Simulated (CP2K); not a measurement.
Two runs for the N K edge of ammonia trimer. Run A: CP2K XAS_TDP, all-electron GAPW, PBEh(45%), aug-cc-pVDZ, TDA, no relativity. Run B differs in one setting.

First lines with a strength over 0.0015. A:

```tsv
atom	energy (eV)	states	strength, one atom
N1 (bonded to 3 H, gives 1 H bond, takes 1)	397.01	1	0.0071
	398.11	1	0.0225
	398.38	1	0.0057
	398.63	1	0.0067
	399.35	1	0.0033
N2 (bonded to 3 H, gives 1 H bond, takes 1)	397.05	1	0.0072
	398.15	1	0.0227
	398.44	1	0.0057
	398.69	1	0.0071
	399.41	1	0.0033
N3 (bonded to 3 H, gives 1 H bond, takes 1)	397.02	1	0.0072
	398.12	1	0.0226
	398.40	1	0.0056
	398.64	1	0.0067
	399.37	1	0.0034
```

B:

```tsv
atom	energy (eV)	states	strength, one atom
N1 (bonded to 3 H, gives 1 H bond, takes 1)	397.06	1	0.0113
	398.18	1	0.0432
	399.12	1	0.0151
	399.74	1	0.0127
	401.02	1	0.0223
N2 (bonded to 3 H, gives 1 H bond, takes 1)	397.10	1	0.0114
	398.22	1	0.0432
	399.17	1	0.0171
	399.79	1	0.0133
	401.00	1	0.0202
N3 (bonded to 3 H, gives 1 H bond, takes 1)	397.07	1	0.0115
	398.19	1	0.0432
	399.14	1	0.0157
	399.77	1	0.0124
	401.02	1	0.0222
```

Question: Which was it: the functional, scalar relativity switched on, the basis, GW2X switched on?

The basis (basis from aug-cc-pVDZ to 6-311G**; the lines alone don't name the new value). A basis moves diffuse and continuum lines far more than the leading valence line. Against PBEh(45%) in aug-cc-pVDZ, the leading lines move by +0.07 eV (N1, to 398.18), +0.07 eV (N2, to 398.22) and +0.07 eV (N3, to 398.19); the strength of N1's goes from 0.0225 to 0.0432. The next line of N1 over the strength cut lies 0.94 eV higher, against 0.27.

Measured cost of the runs behind these results (CP2K, PBEh(45%), all-electron, H9N3, 12 atoms), all on 2 threads of Arm Neoverse V1, shared host:

| run | basis | wall time |
| --- | --- | --- |
| core-level spectrum | aug-cc-pVDZ | 67 s |
| core-level spectrum (altered settings) | 6-311G** | 45 s |

[Banner, clock and machine lines of the logs are left out without a mark of their own.]

[Logs are printed without paths, hosts, clocks, repeated set-up lines and the standing remarks that a program may print on its own settings, such as how far it seeks lower states.]

[Hosts, paths, dates, database ids (printed as entryN), source tags and the programs' standing remarks are cut or masked in the printed files.]
